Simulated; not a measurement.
Rows from a G0W0 calculation on PtSSe/PtSSe (1T bilayer) (G0W0 on PBEsol, plane waves, PAW; PAW set soft_1; 6×6×1 mesh, 266 empty bands, screening to 41 eV, PAW set soft_1 files), in eV. Spin-orbit coupling is left out.

```
row                      k  band   start       Σx  Σc at the solution      Vxc
  A  (0.333, 0.333, 0.000)    c1  -4.599  -16.130              -2.774  -19.680
  B  (0.000, 0.167, 0.000)    v1  -5.591  -19.085               1.923  -17.293
  C  (0.333, 0.333, 0.000)    c2  -4.087  -15.934              -3.025  -19.760
  D  (0.000, 0.167, 0.000)    c2  -3.833  -16.208              -2.584  -19.571
  E  (0.333, 0.333, 0.000)    v1  -6.470  -25.476               3.777  -21.736
  F  (0.000, 0.167, 0.000)    c1  -4.448  -16.170              -2.482  -19.408
```

Question: Work out each quasiparticle level and how far it moved.

The quasiparticle equation reads E = start + Σx + Σc(E) − Vxc.

```
row  E (eV)  shift (eV)
  A  -3.823      +0.776
  B  -5.461      +0.130
  C  -3.286      +0.802
  D  -3.054      +0.779
  E  -6.433      +0.037
  F  -3.692      +0.756
```

The gap over the computed points goes from 0.99 eV to 1.64 eV.

Limits: not at the basis limit; coarse mesh for a sheet; no spin polarisation; d states lean on the start; no spin-orbit coupling.

Cost of the run (G0W0, PBEsol, PtSeS, 6 atoms, k-mesh 6×6×1, cutoff 420 eV, 266 empty bands, screening cutoff 41 eV, contour deformation): 1.7 min of wall time on 8 threads of Arm Neoverse V1, shared host.

[Paths, hosts, dates, memory and timing lines, banners, echoed tables and standing remarks are left out of the program output.]

[Logs are printed without paths, hosts, clocks, repeated set-up lines and the standing remarks that a program may print on its own settings, such as how far it seeks lower states.]

[Runs of the session that timed out or met a known fault of the program may be left out.]

[Cells called generated may have been cut or substituted from an entry of the Crystallography Open Database or the Materials Project.]

[Hosts, paths, dates, database ids (printed as entryN), source tags and the programs' standing remarks are cut or masked in the printed files.]
